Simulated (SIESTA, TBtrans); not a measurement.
# two Pb(100) faces with their outer planes 2.6 Å apart: electron transport, first of a series

How does the conductance change along a series of junctions, the first being two Pb(100) faces with their outer planes 2.6 Å apart? The current runs along the third cell vector; the first and last atoms are layers of the leads.

Calculated with SIESTA 5.4.2 and TBtrans 5.4.2; LDA, numerical atomic orbitals (SZP), PseudoDojo norm-conserving files converted to PSML; Green functions with half-infinite leads, in the first sound run; inputs show where later runs differ.

### Step 1. Set-up

The cell holds 12 atoms: 12 Pb. Its edges and angles: a = 3.557 Å, b = 3.557 Å, c = 30.265 Å, α = 90.0°, β = 90.0°, γ = 90.0°. Regions: left electrode layer, 4 atoms (4 Pb); scattering region, 4 atoms (4 Pb); right electrode layer, 4 atoms (4 Pb). The structure's axis is c.

Structure file:

```xyz
12
Lattice="3.5567 0.0000 0.0000 0.0000 3.5567 0.0000 0.0000 0.0000 30.2650" Properties=species:S:1:pos:R:3 pbc="T T T"
Pb    0.0000    0.0000    1.2575
Pb    1.7784    1.7784    3.7725
Pb    0.0000    0.0000    6.2875
Pb    1.7784    1.7784    8.8025
Pb    0.0000    0.0000   11.3175
Pb    1.7784    1.7784   13.8325
Pb    0.0000    0.0000   16.4325
Pb    1.7784    1.7784   18.9475
Pb    0.0000    0.0000   21.4625
Pb    1.7784    1.7784   23.9775
Pb    0.0000    0.0000   26.4925
Pb    1.7784    1.7784   29.0075
```

### Step 2. Bulk run of the lead

The half-infinite leads enter through self-energies, which come from the Hamiltonian of one bulk principal layer. This run also gives the lead's Fermi level, to which the junction is matched.

The input, ELEC.fdf:

```
SystemLabel ELEC
NumberOfAtoms 4
NumberOfSpecies 1
%block ChemicalSpeciesLabel
  1 82 Pb
%endblock ChemicalSpeciesLabel
LatticeConstant 1.0 Ang
%block LatticeVectors
  3.556747 0.000000 0.000000
  0.000000 3.556747 0.000000
  0.000000 0.000000 10.060000
%endblock LatticeVectors
AtomicCoordinatesFormat Ang
%block AtomicCoordinatesAndAtomicSpecies
  0.000000 0.000000 1.257500 1
  1.778374 1.778374 3.772500 1
  0.000000 0.000000 6.287500 1
  1.778374 1.778374 8.802500 1
%endblock AtomicCoordinatesAndAtomicSpecies
XC.Functional LDA
XC.Authors PW92
PAO.BasisSize SZP
PAO.EnergyShift 0.01 Ry
PAO.SplitNorm 0.15
Mesh.Cutoff 250 Ry
ElectronicTemperature 300 K
Spin non-polarized
MaxSCFIterations 200
SCF.MustConverge true
SCF.DM.Tolerance 0.0001
SCF.H.Tolerance 0.001 eV
SCF.Mixer.Method Pulay
SCF.Mixer.Weight 0.05
SCF.Mixer.History 10
WriteMullikenPop 1
%block kgrid.MonkhorstPack
  8 0 0 0.0
  0 8 0 0.0
  0 0 10 0.0
%endblock kgrid.MonkhorstPack
Diag.ParallelOverK true
TS.HS.Save true
```

Run with:

```sh
$ OMP_NUM_THREADS=1 mpirun -n 2 siesta ELEC.fdf > s0.lead.out
```

What it wrote:

```text
[set-up: chosen lines alone; mixer, timer, moment and ruler lines and repeats of a warning are left out throughout]
                           *  WELCOME TO SIESTA  *
reinit: Reading from file ELEC.fdf
reinit: System Label: ELEC
Semicore shell(s) with 10 electrons included in the valence for Pb
%block PAO.Basis                 # Define Basis set
# WARNING: This information might be incomplete!
Pb                    4                    # Species label, number of l-shells
 n=6   0   1                         # n, l, Nzeta
   5.447
   1.000
 n=6   1   1                         # n, l, Nzeta
   7.550
   1.000
 n=5   2   1                         # n, l, Nzeta
   3.677
   1.000
 n=6   2   1                         # n, l, Nzeta
   7.550
   1.000
%endblock PAO.Basis
siesta: System type = bulk
initatomlists: Number of atoms, orbitals, and projectors:      4    56    72
redata: Spin configuration                          = none
redata: Mesh Cutoff                                 =   250.0000 Ry
redata: Max. number of SCF Iter                     =      200
Total number of electrons:    56.000000
siesta: k-grid: Number of k-points = 360
Attempting to read DM from file... Failed...
InitMesh: MESH = 36 x 36 x 96 = 124416
InitMesh: Mesh cutoff (required, used) =   250.000   251.680 Ry
[...]
iscf     Eharris(eV)        E_KS(eV)     FreeEng(eV)     dDmax    Ef(eV) dHmax(eV)
   scf:    1    -7647.684598    -7643.394629    -7643.398698  0.286929 -3.291377  2.681147
   scf:    2    -7643.548836    -7643.472127    -7643.476184  0.006885 -3.308010  2.495050
   scf:    3    -7644.309503    -7643.951050    -7643.954703  0.087439 -3.529454  0.054437
   scf:    4    -7643.942728    -7643.947547    -7643.951229  0.009358 -3.556998  0.220022
   scf:    5    -7643.954036    -7643.951166    -7643.954826  0.007168 -3.542585  0.019906
   scf:    6    -7643.951221    -7643.951196    -7643.954855  0.000595 -3.541373  0.003336
   scf:    7    -7643.951199    -7643.951198    -7643.954856  0.000114 -3.541120  0.000055
mix: Pulay -- inversion failed, > SVD [rank/size] 2 / 6
   scf:    8    -7643.951198    -7643.951198    -7643.954856  0.000002 -3.541117  0.000008
SCF Convergence by DM+H criterion
max |DM_out - DM_in|         :     0.0000017786
max |H_out - H_in|      (eV) :     0.0000082528
SCF cycle converged after 8 iterations
[...]
siesta: E_KS(eV) =            -7643.9512
[...]
Max    0.000001    constrained
[...]
siesta: Final energy (eV):
siesta:  Band Struct. =    -959.783915
siesta:       Kinetic =    3725.782733
siesta:       Hartree =    1404.112785
siesta:         Edftu =       0.000000
siesta:       Eso     =       0.000000
siesta:    Ext. field =       0.000000
siesta:         Exch. =   -1959.918703
siesta:         Corr. =    -185.115166
siesta:     Bulk bias =       0.000000
siesta:   Exch.-corr. =   -2145.033869
siesta:  Ion-electron =   -6261.583708
siesta:       Ion-ion =   -4367.229138
siesta:       Ekinion =       0.000000
siesta: D3 dispersion =       0.000000
siesta:         Total =   -7643.951198
siesta:         Fermi =      -3.541117
[...]
WARNING: BASIS_ENTHALPY and BASIS_HARRIS_ENTHALPY files are deprecated. They will be removed in future releases.
[...]
Mulliken Atomic Populations:
Atom #   charge [q] valence [e]  Species
     1    -0.000000   14.000000  Pb
     2     0.000000   14.000000  Pb
     3    -0.000000   14.000000  Pb
     4     0.000000   14.000000  Pb
--------------------
 Total    -0.000000
[...]
Job completed
Job completed
```

Elapsed: 8.2 s, on 2 MPI ranks of Arm Neoverse V2, shared host; peak memory 0.38 GiB.

Numbers from this step:

| Quantity | Value |
| --- | --- |
| free energy | -7643.9549 eV |
| Fermi energy | -3.541 eV |
| orbitals | 56 |
| largest coupling past the next principal layer | 0 eV |

SIESTA lists orbital radii in bohr. The longest on the lead's atoms, 7.55 bohr, is 4.00 Å, so two such orbitals overlap up to 7.99 Å; the nearest atoms of layers two apart are 12.82 Å apart. The projectors of the pseudopotentials let the Hamiltonian reach a little farther than the overlap.

The open system couples each principal layer to its neighbours alone. The stored Hamiltonian has no element past the next layer.

### Step 3. Self-consistent junction, 0 V, case gap 2.6 Å

This step: LDA, numerical atomic orbitals (SZP), PseudoDojo norm-conserving files converted to PSML; periodic run of the junction (SIESTA 5.4.2).

The junction runs as a periodic cell, and its Hamiltonian is saved for the transmission.

The input, DEV.fdf:

```
SystemLabel DEV
NumberOfAtoms 12
NumberOfSpecies 1
%block ChemicalSpeciesLabel
  1 82 Pb
%endblock ChemicalSpeciesLabel
LatticeConstant 1.0 Ang
%block LatticeVectors
  3.556747 0.000000 0.000000
  0.000000 3.556747 0.000000
  0.000000 0.000000 30.265000
%endblock LatticeVectors
AtomicCoordinatesFormat Ang
%block AtomicCoordinatesAndAtomicSpecies
  0.000000 0.000000 1.257500 1
  1.778374 1.778374 3.772500 1
  0.000000 0.000000 6.287500 1
  1.778374 1.778374 8.802500 1
  0.000000 0.000000 11.317500 1
  1.778374 1.778374 13.832500 1
  0.000000 0.000000 16.432500 1
  1.778374 1.778374 18.947500 1
  0.000000 0.000000 21.462500 1
  1.778374 1.778374 23.977500 1
  0.000000 0.000000 26.492500 1
  1.778374 1.778374 29.007500 1
%endblock AtomicCoordinatesAndAtomicSpecies
XC.Functional LDA
XC.Authors PW92
PAO.BasisSize SZP
PAO.EnergyShift 0.01 Ry
PAO.SplitNorm 0.15
Mesh.Cutoff 250 Ry
ElectronicTemperature 300 K
Spin non-polarized
MaxSCFIterations 200
SCF.MustConverge true
SCF.DM.Tolerance 0.0001
SCF.H.Tolerance 0.001 eV
SCF.Mixer.Method Pulay
SCF.Mixer.Weight 0.05
SCF.Mixer.History 10
WriteMullikenPop 1
%block kgrid.MonkhorstPack
  8 0 0 0.0
  0 8 0 0.0
  0 0 2 0.0
%endblock kgrid.MonkhorstPack
%block TS.Elecs
  Left
  Right
%endblock TS.Elecs
%block TS.Elec.Left
  HS ELEC.TSHS
  chemical-potential Left
  semi-inf-direction -A3
  electrode-position 1
  bulk true
  Eta 0.0001 eV
  Out-of-core true
  tbt.Out-of-core false
%endblock TS.Elec.Left
%block TS.Elec.Right
  HS ELEC.TSHS
  chemical-potential Right
  semi-inf-direction +A3
  electrode-position end -1
  bulk true
  Eta 0.0001 eV
  Out-of-core true
  tbt.Out-of-core false
%endblock TS.Elec.Right
%block TS.ChemPots
  Left
  Right
%endblock TS.ChemPots
%block TS.ChemPot.Left
  mu V/2
  contour.eq
    begin
      C-Left
      T-Left
    end
%endblock TS.ChemPot.Left
%block TS.Contour.C-Left
  part circle
  from -40.0 eV + V/2 to -10 kT + V/2
  points 25
  method g-legendre
%endblock TS.Contour.C-Left
%block TS.Contour.T-Left
  part tail
  from prev to inf
  points 10
  method g-fermi
%endblock TS.Contour.T-Left
%block TS.ChemPot.Right
  mu -V/2
  contour.eq
    begin
      C-Right
      T-Right
    end
%endblock TS.ChemPot.Right
%block TS.Contour.C-Right
  part circle
  from -40.0 eV - V/2 to -10 kT - V/2
  points 25
  method g-legendre
%endblock TS.Contour.C-Right
%block TS.Contour.T-Right
  part tail
  from prev to inf
  points 10
  method g-fermi
%endblock TS.Contour.T-Right
TS.Elecs.Neglect.Principal true
TS.Contours.Eq.Pole 2.5 eV
%block TS.Contours.nEq
  neq
%endblock TS.Contours.nEq
%block TS.Contour.nEq.neq
  part line
  from -|V|/2 - 5 kT to |V|/2 + 5 kT
  delta 0.02 eV
  method mid-rule
%endblock TS.Contour.nEq.neq
Diag.ParallelOverK true
SaveElectrostaticPotential true
DM.UseSaveDM true
SolutionMethod diagon
TS.HS.Save true
```

Run with:

```sh
$ OMP_NUM_THREADS=1 mpirun -n 2 siesta DEV.fdf > s0.scf0.out
```

What it wrote:

```text
[set-up: chosen lines alone; mixer, timer, moment and ruler lines and repeats of a warning are left out throughout]
                           *  WELCOME TO SIESTA  *
reinit: Reading from file DEV.fdf
reinit: System Label: DEV
Semicore shell(s) with 10 electrons included in the valence for Pb
# WARNING: This information might be incomplete!
siesta: System type = bulk
initatomlists: Number of atoms, orbitals, and projectors:     12   168   216
redata: Spin configuration                          = none
redata: Mesh Cutoff                                 =   250.0000 Ry
redata: Max. number of SCF Iter                     =      200
Total number of electrons:   168.000000
siesta: k-grid: Number of k-points = 77
Attempting to read DM from file... Failed...
InitMesh: MESH = 36 x 36 x 288 = 373248
InitMesh: Mesh cutoff (required, used) =   250.000   250.268 Ry
[...]
iscf     Eharris(eV)        E_KS(eV)     FreeEng(eV)     dDmax    Ef(eV) dHmax(eV)
   scf:    1   -22943.092466   -22930.085006   -22930.107187  0.288118 -3.295525  3.130839
   scf:    2   -22930.409653   -22930.287843   -22930.310352  0.009185 -3.311002  3.782551
   scf:    3   -22930.448404   -22930.397675   -22930.420313  0.004810 -3.316331  2.727035
   scf:    4   -22932.749317   -22931.673217   -22931.695002  0.062779 -3.467056  0.980205
   scf:    5   -22931.860968   -22931.780317   -22931.800619  0.024110 -3.525334  0.091889
   scf:    6   -22931.781576   -22931.781392   -22931.801677  0.001796 -3.529137  0.030382
   scf:    7   -22931.780940   -22931.781265   -22931.801641  0.001573 -3.526715  0.062519
   scf:    8   -22931.773968   -22931.778564   -22931.798686  0.004826 -3.539106  0.240131
   scf:    9   -22931.783027   -22931.781062   -22931.801301  0.002172 -3.535298  0.078476
   scf:   10   -22931.781388   -22931.781229   -22931.801485  0.000324 -3.534686  0.061595
   scf:   11   -22931.777638   -22931.779972   -22931.800367  0.003119 -3.529495  0.262524
   scf:   12   -22931.781564   -22931.781449   -22931.801744  0.002605 -3.534085  0.033308
   scf:   13   -22931.781302   -22931.781378   -22931.801658  0.000321 -3.534886  0.045760
   scf:   14   -22931.781557   -22931.781491   -22931.801817  0.000914 -3.533150  0.000290
   scf:   15   -22931.781491   -22931.781491   -22931.801817  0.000001 -3.533150  0.000133
SCF Convergence by DM+H criterion
max |DM_out - DM_in|         :     0.0000013177
max |H_out - H_in|      (eV) :     0.0001326128
SCF cycle converged after 15 iterations
[...]
siesta: E_KS(eV) =           -22931.7815
[...]
Max    0.081428    constrained
[...]
siesta: Final energy (eV):
siesta:  Band Struct. =   -2879.158693
siesta:       Kinetic =   11177.245886
siesta:       Hartree =    4224.017651
siesta:         Edftu =       0.000000
siesta:       Eso     =       0.000000
siesta:    Ext. field =       0.000000
siesta:         Exch. =   -5879.557502
siesta:         Corr. =    -555.326217
siesta:     Bulk bias =       0.000000
siesta:   Exch.-corr. =   -6434.883719
siesta:  Ion-electron =  -18808.097879
siesta:       Ion-ion =  -13090.063430
siesta:       Ekinion =       0.000000
siesta: D3 dispersion =       0.000000
siesta:         Total =  -22931.781491
siesta:         Fermi =      -3.533150
siesta: Atomic forces (eV/Ang):
siesta:      1    0.000000    0.000000    0.001158
siesta:      2   -0.000001   -0.000001    0.003488
siesta:      3    0.000000    0.000000   -0.014845
siesta:      4   -0.000001   -0.000001    0.008430
siesta:      5    0.000000    0.000000    0.022644
siesta:      6   -0.000001   -0.000001    0.081428
siesta:      7    0.000000    0.000000   -0.081428
siesta:      8   -0.000000   -0.000000   -0.022644
siesta:      9    0.000000    0.000000   -0.008429
siesta:     10   -0.000000   -0.000000    0.014845
siesta:     11    0.000000    0.000000   -0.003488
siesta:     12   -0.000001   -0.000001   -0.001158
siesta: ----------------------------------------
siesta:    Tot   -0.000001   -0.000001    0.000000
[...]
WARNING: BASIS_ENTHALPY and BASIS_HARRIS_ENTHALPY files are deprecated. They will be removed in future releases.
[...]
Mulliken Atomic Populations:
Atom #   charge [q] valence [e]  Species
     1     0.000014   13.999986  Pb
     2     0.000146   13.999854  Pb
     3    -0.000290   14.000290  Pb
     4     0.001154   13.998846  Pb
     5     0.000684   13.999316  Pb
     6    -0.001707   14.001707  Pb
     7    -0.001707   14.001707  Pb
     8     0.000684   13.999316  Pb
     9     0.001154   13.998846  Pb
    10    -0.000290   14.000290  Pb
    11     0.000146   13.999854  Pb
    12     0.000014   13.999986  Pb
--------------------
 Total     0.000000
[...]
Job completed
Job completed
```

Elapsed: 30 s, on 2 MPI ranks; peak memory 0.52 GiB.

Numbers from this step:

| Item | Value |
| --- | --- |
| free energy | -22931.8018 eV |
| Fermi energy | -3.533 eV |
| orbitals | 168 |
| lead step | -0.01165 eV |

This run is periodic; the leads' self-energies come in only at the next step. Counted from each run's Fermi level, the end layer's on-site energies lie 0.012 eV from those of the bulk electrode, a small step on average.

### Step 4. T(E) at 0 V, case gap 2.6 Å

This step: LDA, numerical atomic orbitals (SZP), PseudoDojo norm-conserving files converted to PSML; Hamiltonian of the periodic cell between leads' self-energies (TBtrans 5.4.2).

With the Hamiltonian fixed, the transmission follows on an energy grid along the real axis; no further self-consistency is needed.

The input, TBT.fdf:

```
TS.Voltage 0 eV
TBT.HS DEV.TSHS
%block TBT.k
  14 0 0 0.0
  0 14 0 0.0
  0 0 1 0.0
%endblock TBT.k
%block TBT.Contour.line
  from -1.02 eV to 1.02 eV
  delta 0.04 eV
  method mid-rule
%endblock TBT.Contour.line
TBT.T.Bulk true
TBT.DOS.Gf true
TBT.T.Eig 0
TBT.Elecs.Eta 0.0001 eV
%include DEV.fdf
```

Run with:

```sh
$ OMP_NUM_THREADS=1 mpirun -n 2 tbtrans TBT.fdf > s0.tbt0.out
```

What it wrote:

```text
[set-up: chosen lines alone; mixer, timer, moment and ruler lines and repeats of a warning are left out throughout]
                           *  WELCOME TO TBtrans  *
reinit: Reading from file TBT.fdf
reinit: System Label: DEV
tbt: Number of transport k-points = 100
tbt: Electronic temperature (reference)             =  300.0000 K
tbt: No applied bias
tbt:           >> Electrodes <<
tbt: >> Left
tbt:   Chemical shift                               =    0.000000 eV
tbt:   Electronic temperature                       =  300.000000 K
tbt:   Electrode self-energy imaginary Eta          =  0.1000E-03 eV
tbt: >> Right
tbt:   Chemical shift                               =    0.000000 eV
tbt:   Electronic temperature                       =  300.000000 K
tbt:   Electrode self-energy imaginary Eta          =  0.1000E-03 eV
ts:              >> TBtrans contour <<
 Left principal cell is perfect!
 Right principal cell is perfect!
Region (4): [A]-device
  [ 5 -- 8 ]
  [ 1 -- 4 ]
  [ 5 -- 8 ]
  [ 9 -- 12 ]
  [ 5 -- 8 ]
Region (2): [TRI] device region
tbt: [memory] sum of electrode and sparse: 3.208 MB
tbt: Estimated file size of DEV.TBT.nc: 3.333 MB
[...]
Currents (ensure entire Fermi function window):
Left -> Right, V [V] / I [A]:  0.00000     V /  0.00000     A
Left -> Right, V [V] / P [W]:  0.00000     V /  0.00000     W
```

Run time: 48 s. Hardware: 2 MPI ranks; peak memory 0.17 GiB.

This step gave:

```yaml
transmission_at_the_fermi_level: 1.497
open_channels_of_the_lead: 1.505
conductance: 1.496 G₀
conductance_per_area: 9.16e14 S/m²
```

One spin. Table of transmission by energy, zero at the Fermi level:

| energy (eV) | transmission |
| --- | --- |
| -1.000 | 1.17 |
| -0.920 | 1.21 |
| -0.880 | 1.37 |
| -0.800 | 1.33 |
| -0.720 | 1.31 |
| -0.600 | 1.37 |
| -0.520 | 1.45 |
| -0.440 | 1.45 |
| -0.320 | 1.47 |
| -0.280 | 1.51 |
| -0.240 | 1.43 |
| -0.160 | 1.53 |
| -0.040 | 1.50 |
| 0.000 | 1.50 |
| 0.040 | 1.50 |
| 0.160 | 1.50 |
| 0.240 | 1.50 |
| 0.320 | 1.50 |
| 0.440 | 1.56 |
| 0.520 | 1.62 |
| 0.600 | 1.70 |
| 0.720 | 1.74 |
| 0.760 | 1.75 |
| 0.800 | 1.74 |
| 0.920 | 1.73 |
| 1.000 | 1.77 |

At the mean Fermi level; k in fractions of b1, b2. Transmission by k, the first 40 of 100 rows:

| k1 | k2 | weight | t |
| --- | --- | --- | --- |
| -0.4286 | 0 | 0.0102 | 0.9998 |
| -0.3571 | 0 | 0.0102 | 1.993 |
| -0.2857 | 0 | 0.0102 | 1.993 |
| -0.2143 | 0 | 0.0102 | 1.987 |
| -0.1429 | 0 | 0.0102 | 0.9985 |
| -0.07143 | 0 | 0.0102 | 1 |
| 0 | 0 | 0.005102 | 0.9999 |
| 0.5 | 0 | 0.005102 | 1.06e-8 |
| -0.4286 | 0.07143 | 0.0102 | 0.9997 |
| -0.3571 | 0.07143 | 0.0102 | 1.993 |
| -0.2857 | 0.07143 | 0.0102 | 1.994 |
| -0.2143 | 0.07143 | 0.0102 | 1.987 |
| -0.1429 | 0.07143 | 0.0102 | 0.9984 |
| -0.07143 | 0.07143 | 0.0102 | 0.9999 |
| 0 | 0.07143 | 0.0102 | 1 |
| 0.07143 | 0.07143 | 0.0102 | 0.9999 |
| 0.1429 | 0.07143 | 0.0102 | 0.9984 |
| 0.2143 | 0.07143 | 0.0102 | 1.987 |
| 0.2857 | 0.07143 | 0.0102 | 1.994 |
| 0.3571 | 0.07143 | 0.0102 | 1.993 |
| 0.4286 | 0.07143 | 0.0102 | 0.9997 |
| 0.5 | 0.07143 | 0.0102 | 8.00e-9 |
| -0.4286 | 0.1429 | 0.0102 | 0.9982 |
| -0.3571 | 0.1429 | 0.0102 | 1.994 |
| -0.2857 | 0.1429 | 0.0102 | 1.993 |
| -0.2143 | 0.1429 | 0.0102 | 1.983 |
| -0.1429 | 0.1429 | 0.0102 | 0.9978 |
| -0.07143 | 0.1429 | 0.0102 | 0.9984 |
| 0 | 0.1429 | 0.0102 | 0.9985 |
| 0.07143 | 0.1429 | 0.0102 | 0.9984 |
| 0.1429 | 0.1429 | 0.0102 | 0.9978 |
| 0.2143 | 0.1429 | 0.0102 | 1.983 |
| 0.2857 | 0.1429 | 0.0102 | 1.993 |
| 0.3571 | 0.1429 | 0.0102 | 1.994 |
| 0.4286 | 0.1429 | 0.0102 | 0.9982 |
| 0.5 | 0.1429 | 0.0102 | 3.72e-9 |
| -0.4286 | 0.2143 | 0.0102 | 4.11e-8 |
| -0.3571 | 0.2143 | 0.0102 | 1.978 |
| -0.2857 | 0.2143 | 0.0102 | 1.983 |
| -0.2143 | 0.2143 | 0.0102 | 1.976 |

Mulliken DOS an atom, one spin over height of the atomic layer and energy from the Fermi level.

Ten even steps from '_' (0.205 states/eV) to '@' (0.328 states/eV), each cell a mean:
```
++++++++
**####**
########
%%@@@@%%
%%@@@@%%
********
++++++++
__....__
__....__
..::::..
::----::
::----::
++####++
**%%%%**
==++++==
::----::
--++++--
++****++
__....__
::====::
==****==
__....__
```
Columns: height of the atomic layer (Å) from 11.3 to 18.9; rows upwards: energy from the Fermi level (eV) from -1 to 1.

One spin. Table of open channels of the lead by energy, zero at the Fermi level:

| energy (eV) | open channels of the lead |
| --- | --- |
| -1.000 | 1.18 |
| -0.960 | 1.18 |
| -0.880 | 1.38 |
| -0.840 | 1.34 |
| -0.800 | 1.34 |
| -0.720 | 1.32 |
| -0.680 | 1.32 |
| -0.640 | 1.34 |
| -0.560 | 1.42 |
| -0.520 | 1.46 |
| -0.440 | 1.46 |
| -0.400 | 1.44 |
| -0.360 | 1.44 |
| -0.280 | 1.52 |
| -0.240 | 1.46 |
| -0.200 | 1.50 |
| -0.120 | 1.50 |
| -0.080 | 1.50 |
| -0.040 | 1.50 |
| 0.000 | 1.50 |
| 0.040 | 1.50 |
| 0.080 | 1.50 |
| 0.120 | 1.46 |
| 0.200 | 1.50 |
| 0.240 | 1.50 |
| 0.280 | 1.50 |
| 0.360 | 1.50 |
| 0.400 | 1.53 |
| 0.440 | 1.58 |
| 0.520 | 1.64 |
| 0.560 | 1.64 |
| 0.640 | 1.72 |
| 0.680 | 1.72 |
| 0.720 | 1.76 |
| 0.800 | 1.76 |
| 0.840 | 1.70 |
| 0.880 | 1.74 |
| 0.960 | 1.74 |
| 1.000 | 1.78 |

One spin; device region. Density of states, device against energy, zero at the Fermi level; read off at these points:

| energy (eV) | density of states, device (states/eV) |
| --- | --- |
| -1.000 | 0.903 |
| -0.920 | 0.908 |
| -0.880 | 1.29 |
| -0.800 | 0.965 |
| -0.720 | 0.899 |
| -0.600 | 1.37 |
| -0.520 | 1.07 |
| -0.440 | 1.01 |
| -0.320 | 0.975 |
| -0.280 | 1.35 |
| -0.240 | 1.09 |
| -0.160 | 1.24 |
| -0.040 | 0.956 |
| 0.000 | 0.946 |
| 0.040 | 0.953 |
| 0.160 | 0.937 |
| 0.240 | 0.882 |
| 0.320 | 0.870 |
| 0.440 | 1.14 |
| 0.520 | 1.12 |
| 0.600 | 1.35 |
| 0.720 | 1.33 |
| 0.800 | 1.20 |
| 0.920 | 1.09 |
| 1.000 | 1.14 |

The conductance is 1.50 G0. By hand: With G0 = 2e²/h = 77.48 µS, G = 1.50 × 77.48 µS = 116 µS, a resistance of 8.63 kΩ a cell. Per area that is a resistance of 0.00109 Ω µm².

(Continued in part 2 of 3.)

[Logs are printed without paths, hosts, clocks, repeated set-up lines and the standing remarks that a program may print on its own settings, such as how far it seeks lower states.]

[Hosts, paths, dates, database ids (printed as entryN), source tags and the programs' standing remarks are cut or masked in the printed files.]

[The hand estimate by Mott's formula is printed only where it lies within 25 % of the full integral.]
